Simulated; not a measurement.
# Dielectric response of RbCl (001) films

Aim: the electronic and static ε of rocksalt RbCl (001) from films of several thicknesses in a field.

Calculated with an electronic-structure code; plane-wave DFT, PBE, built-in PAW, in the first sound run; inputs show where later runs differ.

### 1. Set-up

The cell holds 6 atoms: 3 Rb and 3 Cl. Its edges and angles: a = 4.653 Å, b = 4.653 Å, c = 24.580 Å, α = 90.0°, β = 90.0°, γ = 90.0°. It derives from RbCl (rocksalt RbCl). Vacuum lies along c.

### 2. Relaxation, 6 atoms, units 3

The structure is relaxed first, because levels and dipoles at a surface follow the positions of the outer atoms.

input.yaml reads:

```yaml
crystal:
  lattice:
    - [4.65276262, 0.0, 0.0]
    - [0.0, 4.65276262, 0.0]
    - [0.0, 0.0, 24.58]
  atoms:
    - { symbol: Rb, position: [0.5, 0.5, 0.3661513426] }
    - { symbol: Cl, position: [0.0, 0.0, 0.3661513426] }
    - { symbol: Rb, position: [0.0, 0.0, 0.5] }
    - { symbol: Cl, position: [0.5, 0.5, 0.5] }
    - { symbol: Rb, position: [0.5, 0.5, 0.6338486574] }
    - { symbol: Cl, position: [0.0, 0.0, 0.6338486574] }
kpoints:
  mp_grid: { grid: [6, 6, 1] }
hamiltonian:
  xc: pbe
scf:
  occupations: { method: fixed }
  convergence: { dr2_threshold: 1.0e-09 }
efield:
  axis: 3
  dipole_correction: true
  ramp_position: 0.97
  ramp_width: 0.06
relax:
  f_tol: 0.003
  max_steps: 100
output:
  write_potential: true
  write_density: true
  volumetric_format: npy
```

Launch:

```sh
$ dft run input.yaml --threads 4 --pin off --max-ram 8192MiB --backend cpu --events-out ev --progress --plain --runs-dir out
```

Numbers of over 12 decimals in the logs are rounded to 6 here.

Output:

```text
Engine: dft, aarch64-unknown-linux-gnu
Pseudopotentials: kind: paw
Pseudopotential: Rb, paw, valence charge 9, recommended cutoff 420 eV (normal), Rb.paw
Pseudopotential: Cl, paw, valence charge 7, recommended cutoff 420 eV (normal), Cl.paw
Functional definition: PBE
  parameter kappa = 0.804
  parameter beta = 0.066725
  exchange = pbe_x(kappa = kappa, mu = beta*pi^2/3)
  correlation = pbe_c(beta = beta)
Crystal: 6 atoms, lattice volume = 532.113 Å³
Basis set: ecut = 420 eV, 10395 PW (Γ), exchange–correlation on 64×64×360 points (8 copies of the dense FFT grid, shifted against one another)
Bands: 30, of which v1, the nominal top of the filled ones, is band 24 counted from 1 (23 counted from 0)
Symmetry: 8 space group operations
k-points: 10 of 36
Non-local potential: Rb, projectors of the file, l = 0: 3, l = 1: 2, l = 2: 2
Non-local potential: Cl, projectors of the file, l = 0: 2, l = 1: 2, l = 2: 2
PAW form: soft (Blöchl's): semilocal exchange-correlation on the pseudo side does not see the compensation charge
PAW one-centre angular grid: Rb, 110 points (default); XC on 64 Gauss nodes
PAW one-centre angular grid: Cl, 110 points (default); XC on 64 Gauss nodes
Initial density: superposition of atomic densities (neutral atoms: chi_scale 0, normalization atom), corrected by the library's trained network
Initial wavefunctions: pseudopotential atomic-orbital guess
Functional: x = pbe(κ = 0.804, μ = 0.219515), c = pbe(β = 0.066725)
SCF iter   1: F=—  HF=-13052.003240 eV  |F-HF|=—  |Δ(HF+E_count)|=         —  Δρ=3.74e-4  dr2=1.73e-3  ethr=1.77e-3  p=0.000 e·Å  D=2.51e-14 V/Å  ΔV_dip=-0.00 eV  dr2_dipole=9.90e-13  V_vac-E_F(+/−)=5.92/5.92 eV  ⟨swp⟩=5.8  Hψ=1229  notcnv=0  defer=35
efield: sawtooth ramp at fractional position 0.9700 (set: `efield.ramp_position`, or a place that a band, a saddle search or an elastic batch's reference lends), width 0.0600; the density the first Hamiltonian is built on has a dipole p = 0.000 e·Å; the dipole correction subtracts the counter field D = 2.51e-14 V/Å, which shifts the + side's vacuum level by -0.00 eV against the − side's; the planar-averaged density in the ramp window peaks in size at 1.4e-6 e/Å³
preconditioner: auto → Resta (q_TF=auto, 1.827 Å⁻¹)  ε∞=1.7  [insulator: Δε(μ)=4.769 eV  Ē_g=12.168 eV  n_scr=50 (ndim 8)  ℏωp=10.4 eV  f_vac=0.585  ε∞_Penn≈1.7  vacuum switching on, ρ_ref=1.1e-2 e/Å³]
SCF iter   2: F=—  HF=-13052.004961 eV  |F-HF|=—  |Δ(HF+E_count)|=   1.72e-3  Δρ=1.38e-4  dr2=1.13e-4  ethr=3.61e-6  p=0.000 e·Å  D=2.85e-7 V/Å  ΔV_dip=-0.00 eV  dr2_dipole=1.95e-12  V_vac-E_F(+/−)=5.96/5.96 eV  ⟨swp⟩=4.0  Hψ=812  notcnv=0  defer=40
density mixer auto → msr1: gapped (density of states about μ 0.00 of a free-electron gas's, 50 screened modes)
SCF iter   3: F=—  HF=-13052.005255 eV  |F-HF|=—  |Δ(HF+E_count)|=   2.93e-4  Δρ=6.30e-5  dr2=2.57e-5  ethr=2.35e-7  p=-0.000 e·Å  D=-1.81e-7 V/Å  ΔV_dip=0.00 eV  dr2_dipole=4.65e-13  V_vac-E_F(+/−)=5.97/5.97 eV  ⟨swp⟩=3.8  Hψ=562  notcnv=0  defer=39
SCF iter   4: F=—  HF=-13052.005386 eV  |F-HF|=—  |Δ(HF+E_count)|=   1.32e-4  Δρ=9.86e-6  dr2=5.75e-7  ethr=5.35e-8  p=0.000 e·Å  D=3.68e-7 V/Å  ΔV_dip=-0.00 eV  dr2_dipole=1.61e-12  V_vac-E_F(+/−)=5.97/5.97 eV  ⟨swp⟩=3.3  Hψ=512  notcnv=0  defer=40
SCF iter   5: F=—  HF=-13052.005486 eV  |F-HF|=—  |Δ(HF+E_count)|=   9.99e-5  Δρ=3.15e-6  dr2=4.58e-8  ethr=1.20e-9  p=-0.000 e·Å  D=-2.64e-8 V/Å  ΔV_dip=0.00 eV  dr2_dipole=2.68e-15  V_vac-E_F(+/−)=5.97/5.97 eV  ⟨swp⟩=2.0  Hψ=504  notcnv=0  defer=39
SCF iter   6: F=—  HF=-13052.005486 eV  |F-HF|=—  |Δ(HF+E_count)|=   2.35e-7  Δρ=6.53e-7  dr2=2.44e-9  ethr=9.54e-11  p=-0.000 e·Å  D=-3.38e-8 V/Å  ΔV_dip=0.00 eV  dr2_dipole=3.68e-15  V_vac-E_F(+/−)=5.97/5.97 eV  ⟨swp⟩=2.6  Hψ=501  notcnv=0  defer=39
SCF iter   7: F=-13052.005486 eV  HF=-13052.005486 eV  |F-HF|=2.69e-10  |Δ(HF+E_count)|=   7.05e-9  Δρ=1.90e-7  dr2=1.71e-10  ethr=2.08e-12  p=-0.000 e·Å  D=-1.16e-8 V/Å  ΔV_dip=0.00 eV  dr2_dipole=9.79e-16  V_vac-E_F(+/−)=5.97/5.97 eV  ⟨swp⟩=8.0  Hψ=1834  notcnv=0
SCF 1 converged in 7 iterations: F = -13052.005486 eV  dr2 = 1.71e-10
  greatest PAW one-centre occupation: 0.973 electrons in one spin orbital (limit 2), on the Rb atom at site 2 (counted from 0), in its partial waves of l = 0
relax step   1: F+E_penalty+E_count = -13052.00548621 eV  Δ(F+E_penalty+E_count) = +0.000e0 eV  max|allowed force component| = 6.147e-2 eV/Å  Δτ_max = 0.0000 Å  (7 SCF iters, accepted)
Initial density: handed on by an earlier stage of this run
Initial wavefunctions: those handed on with the density
iter 1 solved again at ethr=8.29e-6 eV; its pass at ethr=3.10e-3 eV (dr2=3.98e-3 eV) is discarded
SCF iter   1: F=—  HF=-13052.009774 eV  |F-HF|=—  |Δ(HF+E_count)|=         —  Δρ=4.27e-4  dr2=4.21e-3  ethr=8.29e-6  p=-0.000 e·Å  D=-1.16e-8 V/Å  ΔV_dip=0.00 eV  dr2_dipole=7.62e-15  V_vac-E_F(+/−)=5.97/5.97 eV  ⟨swp⟩=2.6  Hψ=1028  notcnv=0  defer=40
efield: sawtooth ramp at fractional position 0.9700 (set: `efield.ramp_position`, or a place that a band, a saddle search or an elastic batch's reference lends), width 0.0600; the density the first Hamiltonian is built on has a dipole p = -0.000 e·Å; the dipole correction subtracts the counter field D = -1.16e-8 V/Å, which shifts the + side's vacuum level by +0.00 eV against the − side's; the planar-averaged density in the ramp window peaks in size at 2.4e-7 e/Å³
preconditioner: auto → Resta (q_TF=auto, 1.827 Å⁻¹)  ε∞=1.7  [insulator: Δε(μ)=4.749 eV  Ē_g=12.124 eV  n_scr=50 (ndim 8)  ℏωp=10.4 eV  f_vac=0.583  ε∞_Penn≈1.7  vacuum switching on, ρ_ref=1.1e-2 e/Å³]
SCF iter   2: F=—  HF=-13052.008701 eV  |F-HF|=—  |Δ(HF+E_count)|=   1.07e-3  Δρ=2.07e-4  dr2=2.30e-4  ethr=8.29e-6  p=0.000 e·Å  D=1.06e-8 V/Å  ΔV_dip=-0.00 eV  dr2_dipole=3.27e-14  V_vac-E_F(+/−)=6.00/6.00 eV  ⟨swp⟩=3.4  Hψ=407  notcnv=0  defer=40  κ⁻¹=1.0e0(r=1)
density mixer auto → broyden: gapped, where msr1 would fit the directions that read negative (density of states about μ 0.00 of a free-electron gas's, 50 screened modes)
SCF iter   3: F=—  HF=-13052.008693 eV  |F-HF|=—  |Δ(HF+E_count)|=   7.70e-6  Δρ=8.53e-5  dr2=4.15e-5  ethr=4.79e-7  p=-0.000 e·Å  D=-4.03e-8 V/Å  ΔV_dip=0.00 eV  dr2_dipole=1.09e-14  V_vac-E_F(+/−)=6.00/6.00 eV  ⟨swp⟩=2.8  Hψ=426  notcnv=0  defer=40  κ⁻¹=2.0e-2(r=2)
SCF iter   4: F=—  HF=-13052.008699 eV  |F-HF|=—  |Δ(HF+E_count)|=   6.41e-6  Δρ=1.48e-5  dr2=7.04e-7  ethr=8.64e-8  p=0.000 e·Å  D=9.73e-11 V/Å  ΔV_dip=-0.00 eV  dr2_dipole=5.68e-15  V_vac-E_F(+/−)=6.00/6.00 eV  ⟨swp⟩=3.1  Hψ=491  notcnv=0  defer=40  κ⁻¹=2.5e-4(r=3)
[...]
preconditioner: auto → Resta (q_TF=auto, 1.827 Å⁻¹)  ε∞=1.7  [insulator: Δε(μ)=4.737 eV  Ē_g=12.122 eV  n_scr=50 (ndim 8)  ℏωp=10.4 eV  f_vac=0.581  ε∞_Penn≈1.7  vacuum switching on, ρ_ref=1.1e-2 e/Å³]
SCF iter   2: F=—  HF=-13052.009806 eV  |F-HF|=—  |Δ(HF+E_count)|=   5.40e-4  Δρ=1.83e-4  dr2=1.92e-4  ethr=5.79e-6  p=0.000 e·Å  D=5.87e-9 V/Å  ΔV_dip=-0.00 eV  dr2_dipole=1.01e-18  V_vac-E_F(+/−)=6.01/6.01 eV  ⟨swp⟩=2.7  Hψ=491  notcnv=0  defer=40  κ⁻¹=1.0e0(r=1)
density mixer auto → broyden: gapped, where msr1 would fit the directions that read negative (density of states about μ 0.00 of a free-electron gas's, 50 screened modes)
SCF iter   3: F=—  HF=-13052.009832 eV  |F-HF|=—  |Δ(HF+E_count)|=   2.66e-5  Δρ=7.90e-5  dr2=3.77e-5  ethr=3.99e-7  p=0.000 e·Å  D=3.50e-9 V/Å  ΔV_dip=-0.00 eV  dr2_dipole=1.77e-14  V_vac-E_F(+/−)=6.01/6.01 eV  ⟨swp⟩=2.8  Hψ=395  notcnv=0  defer=40  κ⁻¹=2.3e-2(r=2)
SCF iter   4: F=—  HF=-13052.009853 eV  |F-HF|=—  |Δ(HF+E_count)|=   2.03e-5  Δρ=1.28e-5  dr2=6.94e-7  ethr=7.85e-8  p=-0.000 e·Å  D=-5.71e-8 V/Å  ΔV_dip=0.00 eV  dr2_dipole=4.11e-16  V_vac-E_F(+/−)=6.00/6.00 eV  ⟨swp⟩=3.0  Hψ=422  notcnv=0  defer=40  κ⁻¹=4.9e-4(r=3)
SCF iter   5: F=—  HF=-13052.009965 eV  |F-HF|=—  |Δ(HF+E_count)|=   1.13e-4  Δρ=4.49e-6  dr2=6.15e-8  ethr=1.45e-9  p=-0.000 e·Å  D=-6.66e-8 V/Å  ΔV_dip=0.00 eV  dr2_dipole=1.57e-14  V_vac-E_F(+/−)=6.00/6.00 eV  ⟨swp⟩=2.0  Hψ=462  notcnv=0  defer=34  κ⁻¹=5.2e-5(r=4)
SCF iter   6: F=—  HF=-13052.009965 eV  |F-HF|=—  |Δ(HF+E_count)|=   6.08e-8  Δρ=9.81e-7  dr2=3.18e-9  ethr=1.28e-10  p=-0.000 e·Å  D=-2.40e-8 V/Å  ΔV_dip=0.00 eV  dr2_dipole=2.30e-15  V_vac-E_F(+/−)=6.00/6.00 eV  ⟨swp⟩=2.0  Hψ=493  notcnv=0  defer=35  κ⁻¹=5.2e-6(r=5)
SCF iter   7: F=-13052.009965 eV  HF=-13052.009965 eV  |F-HF|=5.93e-10  |Δ(HF+E_count)|=   4.98e-9  Δρ=2.73e-7  dr2=3.20e-10  ethr=2.08e-12  p=-0.000 e·Å  D=-3.89e-8 V/Å  ΔV_dip=0.00 eV  dr2_dipole=6.66e-16  V_vac-E_F(+/−)=6.00/6.00 eV  ⟨swp⟩=7.2  Hψ=1738  notcnv=0
SCF 3 converged in 7 iterations: F = -13052.009965 eV  dr2 = 3.20e-10
relax step   3: F+E_penalty+E_count = -13052.00996547 eV  Δ(F+E_penalty+E_count) = -1.155e-3 eV  max|allowed force component| = 3.360e-3 eV/Å  Δτ_max = 0.0283 Å  (7 SCF iters, accepted)
SCF iter   1: F=—  HF=-13052.009885 eV  |F-HF|=—  |Δ(HF+E_count)|=         —  Δρ=3.91e-5  dr2=3.83e-5  ethr=4.35e-7  p=-0.000 e·Å  D=-3.89e-8 V/Å  ΔV_dip=0.00 eV  dr2_dipole=1.65e-14  V_vac-E_F(+/−)=6.00/6.00 eV  ⟨swp⟩=3.0  Hψ=588  notcnv=0  defer=40
efield: sawtooth ramp at fractional position 0.9700 (set: `efield.ramp_position`, or a place that a band, a saddle search or an elastic batch's reference lends), width 0.0600; the density the first Hamiltonian is built on has a dipole p = -0.000 e·Å; the dipole correction subtracts the counter field D = -3.89e-8 V/Å, which shifts the + side's vacuum level by +0.00 eV against the − side's; the planar-averaged density in the ramp window peaks in size at 1.1e-7 e/Å³
preconditioner: auto → Resta (q_TF=auto, 1.827 Å⁻¹)  ε∞=1.7  [insulator: Δε(μ)=4.756 eV  Ē_g=12.150 eV  n_scr=50 (ndim 8)  ℏωp=10.4 eV  f_vac=0.581  ε∞_Penn≈1.7  vacuum switching on, ρ_ref=1.1e-2 e/Å³]
SCF iter   2: F=—  HF=-13052.009870 eV  |F-HF|=—  |Δ(HF+E_count)|=   1.45e-5  Δρ=1.90e-5  dr2=2.04e-6  ethr=7.98e-8  p=-0.000 e·Å  D=-4.81e-9 V/Å  ΔV_dip=0.00 eV  dr2_dipole=2.42e-14  V_vac-E_F(+/−)=6.01/6.01 eV  ⟨swp⟩=2.0  Hψ=453  notcnv=0  defer=32  κ⁻¹=1.0e0(r=1)
density mixer auto → broyden: gapped, where msr1 would fit the directions that read negative (density of states about μ 0.00 of a free-electron gas's, 50 screened modes)
SCF iter   3: F=—  HF=-13052.009975 eV  |F-HF|=—  |Δ(HF+E_count)|=   1.05e-4  Δρ=7.71e-6  dr2=3.44e-7  ethr=4.25e-9  p=0.000 e·Å  D=4.02e-8 V/Å  ΔV_dip=-0.00 eV  dr2_dipole=6.44e-15  V_vac-E_F(+/−)=6.01/6.01 eV  ⟨swp⟩=2.3  Hψ=467  notcnv=0  defer=20  κ⁻¹=1.9e-2(r=2)
SCF iter   4: F=—  HF=-13052.009975 eV  |F-HF|=—  |Δ(HF+E_count)|=   2.81e-8  Δρ=1.38e-6  dr2=5.92e-9  ethr=7.17e-10  p=0.000 e·Å  D=9.00e-9 V/Å  ΔV_dip=-0.00 eV  dr2_dipole=1.01e-15  V_vac-E_F(+/−)=6.01/6.01 eV  ⟨swp⟩=2.3  Hψ=488  notcnv=0  defer=26  κ⁻¹=2.0e-4(r=3)
SCF iter   5: F=-13052.009975 eV  HF=-13052.009975 eV  |F-HF|=3.78e-10  |Δ(HF+E_count)|=   5.29e-9  Δρ=3.49e-7  dr2=3.90e-10  ethr=2.08e-12  p=0.000 e·Å  D=2.21e-8 V/Å  ΔV_dip=-0.00 eV  dr2_dipole=4.62e-18  V_vac-E_F(+/−)=6.01/6.01 eV  ⟨swp⟩=8.3  Hψ=1836  notcnv=0
SCF 4 converged in 5 iterations: F = -13052.009975 eV  dr2 = 3.90e-10
relax step   4: F+E_penalty+E_count = -13052.00997537 eV  Δ(F+E_penalty+E_count) = -9.906e-6 eV  max|allowed force component| = 1.958e-4 eV/Å  Δτ_max = 0.0031 Å  (5 SCF iters, accepted)
NSCF: frozen V_eff on 10 k-points
the band table was solved once a step of the walk had ended and its energy, with any forces and stress, was formed, with the checks that follow a solve (2073 applications of the Hamiltonian). They found nothing against the state; the energy, forces and stress were not computed again (output.eigenvalues in the input reference)
SCF converged after 5 iterations
Stability not checked: this state was not tested for a lower state beside it, because the mixer in use, unlike msr1, does not test its closes by its own steps (another_mixer; see scf.mixing.algorithm and scf.lower_state_search)
Free energy (F): -13052.009975 eV
Harris-Foulkes:  -13052.009975 eV  (|F-HF|=3.78e-10)
Internal energy: -13052.009975 eV  (E = F + TS)
E sigma→0 (E₀):  -13052.009975 eV
Fermi energy:    -3.140759 eV
Dipole field:    D = 0.000000 V/Å  (p = 0.000000 e·Å, saw-weighted, corrected)
Work function:   Φ+ = 6.0060 eV   Φ− = 6.0060 eV
Levels:          The Fermi level and band energies are counted from a zero that moves with the ramp; work functions are not
--- Per-component energies (eV) ---
  E_band       = -523.168587
  E_kinetic    = 1063.420669
  E_local      = -17124.253895  (includes V_loc(G=0)·N_el)
  E_nonlocal   = 604.571078
  E_hartree    = 7907.555521
  E_xc         = -716.033450
  E_vxc        = -780.423931  (∫ρ·V_xc dr)
  E_paw        = -9831.947051  (= ΣΔE_a)
  E_vpaw       = -101.592820  (= ΣTr[D̂ρ^β])
  E_aug_tail   = 0.000267  (compensation charges beyond the density's cutoff)
  E_efield     = 0.000000  (sawtooth field / dipole correction)
  E_vefield    = -0.000000  (∫n·V_field dr)
  E_ewald      = 5044.676886
  E_smearing   = -0.000000  (= −TS)
  E_closure    = -0.000000  (closes the sum)
  Σ components = -13052.009975   (vs F -13052.009975, Δ=0.00e0)
--- Forces (eV/Å), atoms counted from 1 ---
  atom   1  Rb    -0.00000000     0.00000000    -0.00019580
  atom   2  Cl    -0.00000000     0.00000000     0.00004922
  atom   3  Rb     0.00000000     0.00000000    -0.00000012
  atom   4  Cl     0.00000000     0.00000000     0.00000020
  atom   5  Rb    -0.00000000     0.00000000     0.00019564
  atom   6  Cl     0.00000000     0.00000000    -0.00004917
  max |Σ_I F_I| component: 4.22e-8 eV/Å
--- Band table (eV; the first three rows and the last of 10) ---
  k-point 0: bands = [... 20 lower, -3.1544, -3.1544, -3.1408, -3.1408, 1.6169, 1.9752, 2.7034, 3.1412, ... 2 higher]
  k-point 1: bands = [... 20 lower, -3.3182, -3.2379, -3.2245, -3.2130, 1.9365, 2.2182, 2.9535, 3.4676, ... 2 higher]
  k-point 2: bands = [... 20 lower, -3.3675, -3.3597, -3.3515, -3.2620, 2.6697, 2.8286, 3.6252, 4.0348, ... 2 higher]
  k-point 9: bands = [... 20 lower, -3.3334, -3.2942, -3.2942, -3.1854, 3.2588, 3.2588, 4.1097, 4.1097, ... 2 higher]
--- Relaxed structure (4 steps of the walk, 4 accepted, 0 SCFs on fresh bases) ---
  F+E_penalty+E_count = -13052.00997537 eV   max|allowed force component| = 1.958e-4 eV/Å
  atoms:
    - { symbol: Rb, position: [0.5, 0.5, 0.364386] }
    - { symbol: Cl, position: [0, 0.0, 0.363530] }
    - { symbol: Rb, position: [0, 0.0, 0.500000] }
    - { symbol: Cl, position: [0.5, 0.5, 0.500000] }
    - { symbol: Rb, position: [0.5, 0.5, 0.635614] }
    - { symbol: Cl, position: [0, 0.0, 0.636470] }
```

The job ended after 11 s (4 threads of Arm Neoverse V1, shared host; peak memory 0.74 GiB).

Step by step:

```
step  energy less that of the first step (eV)  largest force component (eV/Å)
   1                                   0.0000                          0.0615
   2                                  -0.0033                          0.0238
   3                                  -0.0045                          0.0034
   4                                  -0.0045                          0.0002
```

Forces are held to the 8 operations that the run works with; a distortion that breaks them can't arise in this run.

The atoms that moved most (Å):

```
atom     dx     dy      dz  length
 Cl2  0.000  0.000  -0.064   0.064
 Cl6  0.000  0.000   0.064   0.064
 Rb5  0.000  0.000   0.043   0.043
 Rb1  0.000  0.000  -0.043   0.043
```

The relaxed structure:

```xyz
6
Lattice="4.6528 0.0000 0.0000 0.0000 4.6528 0.0000 0.0000 0.0000 24.5800" Properties=species:S:1:pos:R:3
Rb    2.3264    2.3264    8.9566
Cl    0.0000    0.0000    8.9356
Rb    0.0000    0.0000   12.2900
Cl    2.3264    2.3264   12.2900
Rb    2.3264    2.3264   15.6234
Cl    0.0000    0.0000   15.6444
```

Numbers from this step:

* gap on the k-mesh: 4.758 eV
* dipole along the normal: 5.97e-8 e·Å
* ionisation energy, upper face: 6.006 eV
* electron affinity, upper face: 1.248 eV

Running mean over 3.29 Å of the planar mean; the ramp of the sawtooth is left out. The electron's electrostatic potential energy less the highest filled level by z:

```
z (Å)  electron's electrostatic potential energy less the highest filled level (eV)
    4                                                                          6.01
    5                                                                          6.00
    6                                                                          5.94
    7                                                                          4.54
    8                                                                         0.901
    9                                                                         0.478
   10                                                                         0.553
   11                                                                         0.620
   12                                                                         0.457
   13                                                                         0.480
   14                                                                         0.686
   15                                                                         0.483
   16                                                                         0.525
   17                                                                          2.03
   18                                                                          5.60
   19                                                                          5.99
   20                                                                          6.00
   21                                                                          6.01
```

The relaxation took 4 steps and lowered the energy by 0.0045 eV; the largest force on the free atoms ends at 2.0e-4 eV/Å.

The gap is 4.76 eV, with the valence edge 6.01 eV and the conduction edge 1.25 eV under the upper vacuum level.

(Continued in part 2 of 6.)

[Logs are printed without paths, hosts, clocks, repeated set-up lines and the standing remarks that a program may print on its own settings, such as how far it seeks lower states.]

[Hosts, paths, dates, database ids (printed as entryN), source tags and the programs' standing remarks are cut or masked in the printed files.]

[Maps of the electrostatic potential energy from the program leave out the sawtooth potential of an applied field or a dipole correction, so their vacuum need not be flat; planar profiles and work functions include it.]
